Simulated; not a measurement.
**KMgF3 (001), MgF2 faces on Al(100): work function and capacitance**

Wanted: Δφ, ε and EOT of KMgF3 (001), MgF2 faces on Al(100).

Main program and level: unnamed code; plane-wave DFT, r2SCAN-D4, built-in PAW, in the first sound run; inputs show where later runs differ.

Most raw output is cut from this account.

## 1. Set-up

The cell holds 8 atoms: 8 Al. Cell: a = 3.990 Å, b = 3.990 Å, c = 24.148 Å, α = 90.0°, β = 90.0°, γ = 90.0°. Vacuum lies along c.

As a file:

```cif
data_structure
_symmetry_space_group_name_H-M 'P 1'
_symmetry_Int_Tables_number 1
_cell_length_a 3.9900
_cell_length_b 3.9900
_cell_length_c 24.1480
_cell_angle_alpha 90.000
_cell_angle_beta 90.000
_cell_angle_gamma 90.000
_cell_volume 384.44
loop_
_atom_site_label
_atom_site_type_symbol
_atom_site_fract_x
_atom_site_fract_y
_atom_site_fract_z
_atom_site_occupancy
Al1 Al 0.00000 0.50000 0.37270 1
Al2 Al 0.50000 0.00000 0.37270 1
Al3 Al 0.00000 0.00000 0.45757 1
Al4 Al 0.50000 0.50000 0.45757 1
Al5 Al 0.00000 0.50000 0.54243 1
Al6 Al 0.50000 0.00000 0.54243 1
Al7 Al 0.00000 0.00000 0.62730 1
Al8 Al 0.50000 0.50000 0.62730 1
```

## 2. The bare metal

The metal alone, strained to the film's lattice, gives the work function from which the change is counted. The dipole correction removes the false field that a one-sided slab makes across the periodic vacuum, so each face gets a flat vacuum level of its own.

Input file input.yaml:

```yaml
crystal:
  lattice:
    - [3.99, 0.0, 0.0]
    - [0.0, 3.99, 0.0]
    - [0.0, 0.0, 24.1479734636]
  atoms:
    - { symbol: Al, position: [0.0, 0.5, 0.3727020826] }
    - { symbol: Al, position: [0.5, 0.0, 0.3727020826] }
    - { symbol: Al, position: [0.0, 0.0, 0.4575673609] }
    - { symbol: Al, position: [0.5, 0.5, 0.4575673609] }
    - { symbol: Al, position: [0.0, 0.5, 0.5424326391] }
    - { symbol: Al, position: [0.5, 0.0, 0.5424326391] }
    - { symbol: Al, position: [0.0, 0.0, 0.6272979174] }
    - { symbol: Al, position: [0.5, 0.5, 0.6272979174] }
kpoints:
  mp_grid: { grid: [8, 8, 1] }
hamiltonian:
  xc: r2scan
  dispersion: d4
scf:
  occupations: { method: fermi_dirac, width: 0.1 }
  convergence: { dr2_threshold: 1.0e-09 }
efield:
  axis: 3
  dipole_correction: true
  ramp_position: 0.97
  ramp_width: 0.06
relax:
  f_tol: 0.01
  max_steps: 90
  constraints: [{ sites: [0, 1, 2, 3] }]
output:
  write_potential: true
  write_density: true
  volumetric_format: npy
```

On the command line:

```sh
> dft run input.yaml --threads 4 --pin off --max-ram 12288MiB --backend cpu --events-out ev --progress --plain --runs-dir out
```

Run time: 26 s. Hardware: 4 threads of Arm Neoverse V1, shared host; peak memory 1.2 GiB; 1.7 min of CPU time.

Step by step:

| step | energy less that of the first step (eV) | largest force component (eV/Å) |
| --- | --- | --- |
| 1 | 0.0000 | 0.1400 |
| 2 | -0.0025 | 0.1334 |
| 3 | -0.0141 | 0.0059 |

The run keeps the 16 symmetry operations that it works with, so distortions that break them were not tested.

The atoms that moved most (Å):

| atom | dx | dy | dz | length |
| --- | --- | --- | --- | --- |
| Al7 | 0.000 | 0.000 | -0.083 | 0.083 |
| Al8 | 0.000 | 0.000 | -0.083 | 0.083 |
| Al5 | 0.000 | 0.000 | -0.048 | 0.048 |
| Al6 | 0.000 | 0.000 | -0.048 | 0.048 |

Final coordinates:

```cif
data_structure
_symmetry_space_group_name_H-M 'P 1'
_symmetry_Int_Tables_number 1
_cell_length_a 3.9900
_cell_length_b 3.9900
_cell_length_c 24.1480
_cell_angle_alpha 90.000
_cell_angle_beta 90.000
_cell_angle_gamma 90.000
_cell_volume 384.44
loop_
_atom_site_label
_atom_site_type_symbol
_atom_site_fract_x
_atom_site_fract_y
_atom_site_fract_z
_atom_site_occupancy
Al1 Al 0.00000 0.50000 0.37270 1
Al2 Al 0.50000 0.00000 0.37270 1
Al3 Al 0.00000 0.00000 0.45757 1
Al4 Al 0.50000 0.50000 0.45757 1
Al5 Al 0.00000 0.50000 0.54044 1
Al6 Al 0.50000 0.00000 0.54044 1
Al7 Al 0.00000 0.00000 0.62388 1
Al8 Al 0.50000 0.50000 0.62388 1
```

This step gave:

| Quantity | Value |
| --- | --- |
| energy at zero smearing | -4321.8300 eV |
| work function, upper face | 4.370 eV |
| dipole along the normal | -7.56e-4 e·Å |

Running mean over 2.049 and then 3.99 Å of the planar mean; the ramp of the sawtooth is left out. The electron's electrostatic potential energy less the Fermi level by z:

z (Å), electron's electrostatic potential energy less the Fermi level (eV) and a bar from the least value:
```
      3.0       4.36 ##############################
      3.5       4.36 ##############################
      4.0       4.36 ##############################
      4.5       4.34 ##############################
      5.0       4.28 ##############################
      5.5       4.09 #############################
      6.0       3.62 ############################
      6.5       2.86 #########################
      7.0       1.85 ######################
      7.5       0.74 ##################
      8.0      -0.38 ###############
      8.5      -1.50 ###########
      9.0      -2.58 #######
      9.5      -3.53 ####
     10.0      -4.22 ##
     10.5      -4.61 #
     11.0      -4.75 
     11.5      -4.79 
     12.0      -4.82 
     12.5      -4.83 
     13.0      -4.81 
     13.5      -4.70 
     14.0      -4.35 ##
     14.5      -3.70 ####
     15.0      -2.78 #######
     15.5      -1.70 ##########
     16.0      -0.56 ##############
     16.5       0.58 ##################
     17.0       1.70 #####################
     17.5       2.74 #########################
     18.0       3.55 ###########################
     18.5       4.05 #############################
     19.0       4.27 ##############################
     19.5       4.34 ##############################
     20.0       4.36 ##############################
     20.5       4.37 ##############################
     21.0       4.37 ##############################
```

The relaxation took 3 steps and lowered the energy by 0.014 eV; the largest force on the free atoms ends at 0.0059 eV/Å.

The work function of the upper face is 4.37 eV.

## 3. Film on the metal, relaxed, 16 atoms, units 1

System of this step: 1 unit of KMgF3 (001), MgF2 faces on Al(100). The cell holds 16 atoms: 8 Al, 2 Mg, 5 F and 1 K. Its edges and angles: a = 3.990 Å, b = 3.990 Å, c = 30.138 Å, α = 90.0°, β = 90.0°, γ = 90.0°. Regions: metal, 8 atoms (8 Al); film, 8 atoms (2 Mg, 5 F and 1 K). Vacuum lies along c.

The structure is relaxed first, because levels and dipoles at a surface follow the positions of the outer atoms.

input.yaml, the sections that differ from step 2:

```yaml
crystal:
  lattice:
    - [3.99, 0.0, 0.0]
    - [0.0, 3.99, 0.0]
    - [0.0, 0.0, 30.1379734636]
  atoms:
    - { symbol: Al, position: [0.0, 0.5, 0.2986265819] }
    - { symbol: Al, position: [0.5, 0.0, 0.2986265819] }
    - { symbol: Al, position: [0.0, 0.0, 0.3666246671] }
    - { symbol: Al, position: [0.5, 0.5, 0.3666246671] }
    - { symbol: Al, position: [0.0, 0.5, 0.4346227523] }
    - { symbol: Al, position: [0.5, 0.0, 0.4346227523] }
    - { symbol: Al, position: [0.0, 0.0, 0.5026208375] }
    - { symbol: Al, position: [0.5, 0.5, 0.5026208375] }
    - { symbol: Mg, position: [0.5, 0.0, 0.5689823002] }
    - { symbol: F, position: [0.0, 0.0, 0.5689823002] }
    - { symbol: F, position: [0.5, 0.5, 0.5689823002] }
    - { symbol: K, position: [0.0, 0.5, 0.6351778591] }
    - { symbol: F, position: [0.5, 0.0, 0.6351778591] }
    - { symbol: Mg, position: [0.5, 0.0, 0.7013734181] }
    - { symbol: F, position: [0.0, 0.0, 0.7013734181] }
    - { symbol: F, position: [0.5, 0.5, 0.7013734181] }
# kpoints, hamiltonian, scf, efield, relax, output: as in step 2
```

Wall time 5 min (4 threads); peak memory 2 GiB.

Step by step:

| step | energy less that of the first step (eV) | largest force component (eV/Å) |
| --- | --- | --- |
| 1 | 0.0000 | 1.5380 |
| 2 | -0.1965 | 1.0310 |
| 3 | -0.5308 | 0.6950 |
| 4 | -0.6988 | 0.4745 |
| 5 | -0.7766 | 0.2280 |
| 6 | -0.8549 | 0.0725 |
| 7 | -0.8788 | 0.0564 |
| 8 | -0.8821 | 0.0503 |
| 9 | -0.8824 | 0.0134 |
| 10 | -0.8824 | 0.0028 |

The run keeps the 8 symmetry operations that it works with, so distortions that break them were not tested.

The atoms that moved most (Å):

| atom | dx | dy | dz | length |
| --- | --- | --- | --- | --- |
| Mg9 | 0.000 | 0.000 | 0.906 | 0.906 |
| F16 | 0.000 | 0.000 | 0.903 | 0.903 |
| F15 | 0.000 | 0.000 | 0.903 | 0.903 |
| K12 | 0.000 | 0.000 | 0.887 | 0.887 |
| F10 | 0.000 | 0.000 | 0.866 | 0.866 |
| F11 | 0.000 | 0.000 | 0.866 | 0.866 |
| F13 | 0.000 | 0.000 | 0.862 | 0.862 |
| Mg14 | 0.000 | 0.000 | 0.803 | 0.803 |

This step gave:

```
energy at zero smearing        : -13779.8221 eV
work function, upper face      : 3.710 eV
work function, lower face      : 4.389 eV
dipole along the normal        : 0.05974 e·Å
step between the vacuum levels : -0.6790 eV
```

Running mean over 2.049 and then 3.99 Å of the planar mean; the ramp of the sawtooth is left out. The electron's electrostatic potential energy less the Fermi level by z:

z (Å), electron's electrostatic potential energy less the Fermi level (eV) and a bar from the least value:
```
        4       4.38 ##############################
        5       4.31 ##############################
        6       3.65 ############################
        7       1.87 ######################
        8      -0.36 ##############
        9      -2.56 #######
       10      -4.20 ##
       11      -4.73 
       12      -4.79 
       13      -4.78 
       14      -4.37 #
       15      -3.19 #####
       16      -2.67 #######
       17      -2.51 #######
       18      -2.56 #######
       19      -3.37 #####
       20      -3.71 ####
       21      -3.31 #####
       22      -1.85 ##########
       23      -0.08 ###############
       24       1.86 ######################
       25       3.39 ###########################
       26       3.70 ############################
```

The relaxation took 10 steps and lowered the energy by 0.88 eV; the largest force on the free atoms ends at 0.0028 eV/Å.

The work function is now 3.71 eV, -0.66 eV from the bare metal.

## 4. Atoms held, 16 atoms, units 1, field 0.1 V/Å

A sawtooth potential applies the field, turning back in the middle of the vacuum. With the dipole correction the typed value is the field outside the slab. The induced dipole is small, so the SCF threshold is tight.

Input file input.yaml:

```yaml
crystal:
  lattice:
    - [3.99, 0.0, 0.0]
    - [0.0, 3.99, 0.0]
    - [0.0, 0.0, 30.1379734636]
  atoms:
    - { symbol: Al, position: [0.0, 0.5, 0.2986265819] }
    - { symbol: Al, position: [0.5, 0.0, 0.2986265819] }
    - { symbol: Al, position: [0.0, 0.0, 0.3666246671] }
    - { symbol: Al, position: [0.5, 0.5, 0.3666246671] }
    - { symbol: Al, position: [0.0, 0.5, 0.4334235975] }
    - { symbol: Al, position: [0.5, 0.0, 0.4329192415] }
    - { symbol: Al, position: [0.0, 0.0, 0.5002595314] }
    - { symbol: Al, position: [0.5, 0.5, 0.5002595314] }
    - { symbol: Mg, position: [0.5, 0.0, 0.5990446494] }
    - { symbol: F, position: [0.0, 0.0, 0.5977124828] }
    - { symbol: F, position: [0.5, 0.5, 0.5977124828] }
    - { symbol: K, position: [0.0, 0.5, 0.6646146702] }
    - { symbol: F, position: [0.5, 0.0, 0.6637654339] }
    - { symbol: Mg, position: [0.5, 0.0, 0.7280210598] }
    - { symbol: F, position: [0.0, 0.0, 0.731339549] }
    - { symbol: F, position: [0.5, 0.5, 0.731339549] }
kpoints:
  mp_grid: { grid: [8, 8, 1] }
hamiltonian:
  xc: r2scan
  dispersion: d4
scf:
  occupations: { method: fermi_dirac, width: 0.1 }
  convergence: { dr2_threshold: 1.0e-10 }
efield:
  axis: 3
  dipole_correction: true
  ramp_position: 0.97
  ramp_width: 0.06
  amplitude: 0.1
output:
  write_potential: true
  write_density: true
  volumetric_format: npy
```

It took 43 s on 4 threads; peak memory 2 GiB; 2.8 min of CPU time.

This step gave:

| Item | Value |
| --- | --- |
| energy at zero smearing | -13779.8335 eV |
| dipole along the normal | 0.1705 e·Å |

The dipole is 0.170 e·Å.

## 5. Atoms held, 16 atoms, units 1, field -0.1 V/Å

Changes to input.yaml since step 4:

```diff
@@ -35,3 +35,3 @@
   ramp_width: 0.06
-  amplitude: 0.1
+  amplitude: -0.1
 output:
```

Run time: 47 s. Hardware: 4 threads; peak memory 2 GiB; 3.1 min of CPU time.

This step gave:

```yaml
energy_at_zero_smearing: -13779.8216 eV
dipole_along_the_normal: -0.05095 e·Å
```

The dipole is -0.0510 e·Å.

## 6. Response with the atoms held, 16 atoms, units 1

This step: plane-wave DFT, r2SCAN-D4, built-in PAW; a film on a metal in a field, atoms held.

The two fields give this film's response with the atoms held: the electronic part.

This step gave:

```yaml
equivalent_conductor_thickness_p_eps_0ae: 12.58 Å
distance_between_the_outer_atoms: 13.04 Å
vacuum_equivalent_thickness: 2.123 Å
film_thickness: 6.964 Å
```

Local field over the applied field, running mean. From the potentials at -0.1 and 0.1 V/Å; running mean over 2.049 and then 3.99 Å. The local field over applied field by z:

| z (Å) | local field over applied field |
| --- | --- |
| 4.5 | 0.976 |
| 5.0 | 0.946 |
| 5.5 | 0.892 |
| 6.0 | 0.809 |
| 6.5 | 0.704 |
| 7.0 | 0.585 |
| 7.5 | 0.461 |
| 8.0 | 0.342 |
| 8.5 | 0.232 |
| 9.0 | 0.137 |
| 9.5 | 0.0668 |
| 10.0 | 0.0248 |
| 10.5 | 0.00563 |
| 11.0 | 4.7e-4 |
| 11.5 | 0.00111 |
| 12.0 | 0.00175 |
| 12.5 | 6.1e-4 |
| 13.0 | -1.2e-4 |
| 13.5 | 0.00531 |
| 14.0 | 0.0232 |
| 14.5 | 0.0569 |
| 15.0 | 0.103 |
| 15.5 | 0.155 |
| 16.0 | 0.208 |
| 16.5 | 0.264 |
| 17.0 | 0.323 |
| 17.5 | 0.378 |
| 18.0 | 0.421 |
| 18.5 | 0.449 |
| 19.0 | 0.463 |
| 19.5 | 0.471 |
| 20.0 | 0.478 |
| 20.5 | 0.485 |
| 21.0 | 0.502 |
| 21.5 | 0.535 |
| 22.0 | 0.583 |
| 22.5 | 0.641 |
| 23.0 | 0.703 |
| 23.5 | 0.769 |
| 24.0 | 0.834 |
| 24.5 | 0.897 |
| 25.0 | 0.946 |
| 25.5 | 0.978 |

The induced electron density oscillates, so the rows of the table below give means over windows of 1 Å about each position, cut where the curve ends. Its maxima inside the range that stand out by 2 % of the span (Å: e/Å³ per V/Å): 7.8: 0.00363, 9.9: 3.6e-4, 11.7: 1.5e-4, 13.1: 2.0e-4, 14.9: 7.0e-4, 17.4: 0.00207, 18.1: 4.0e-4, 19.4: 0.00235, 21.4: 0.00287, 22.2: 5.5e-5. Its minima: 9.0: -7.6e-4, 10.8: -2.1e-4, 12.3: -1.4e-4, 14.1: -3.2e-4, 16.1: -0.00322, 17.8: -5.8e-4, 18.6: -0.00286, 20.6: -0.00240, 22.0: -5.3e-4, 22.8: -0.00341.

Electrons, planar mean, per unit field. The induced electron density by z; means over each step:

| z (Å) | induced electron density (e/Å³ per V/Å) |
| --- | --- |
| 5 | 7.6e-5 |
| 6 | 5.3e-4 |
| 7 | 0.00225 |
| 8 | 0.00287 |
| 9 | -3.4e-4 |
| 10 | 1.9e-4 |
| 11 | -8.9e-5 |
| 12 | 3.9e-6 |
| 13 | 8.3e-5 |
| 14 | -1.5e-4 |
| 15 | 2.6e-4 |
| 16 | -0.00261 |
| 17 | 3.7e-4 |
| 18 | -3.2e-4 |
| 19 | -3.3e-4 |
| 20 | 8.6e-5 |
| 21 | 8.9e-5 |
| 22 | 2.0e-4 |
| 23 | -0.00260 |
| 24 | -5.3e-4 |
| 25 | -4.6e-5 |

By hand: between -0.1 and 0.1 V/Å the dipole changes by 0.2214 e·Å, a slope of 1.107 e·Å²/V. A perfect conductor of thickness t has p = ε₀AEt, so t = 180.95 × 1.107 / 15.920 = 12.58 Å (e/ε₀ = 180.95 V·Å, A in Å²).

From the metal's top layer to the film's top atom it is 7.0 Å, gap included. Seen from far outside, the potential is that of a bare conductor whose surface lies 2.12 Å under the top atom: the vacuum-equivalent thickness, 2.12 Å.

[end of part 1 of 3]

[Logs are printed without paths, hosts, clocks, repeated set-up lines and the standing remarks that a program may print on its own settings, such as how far it seeks lower states.]

[Hosts, paths, dates, database ids (printed as entryN), source tags and the programs' standing remarks are cut or masked in the printed files.]

[Maps of the electrostatic potential energy from the program leave out the sawtooth potential of an applied field or a dipole correction, so their vacuum need not be flat; planar profiles and work functions include it.]
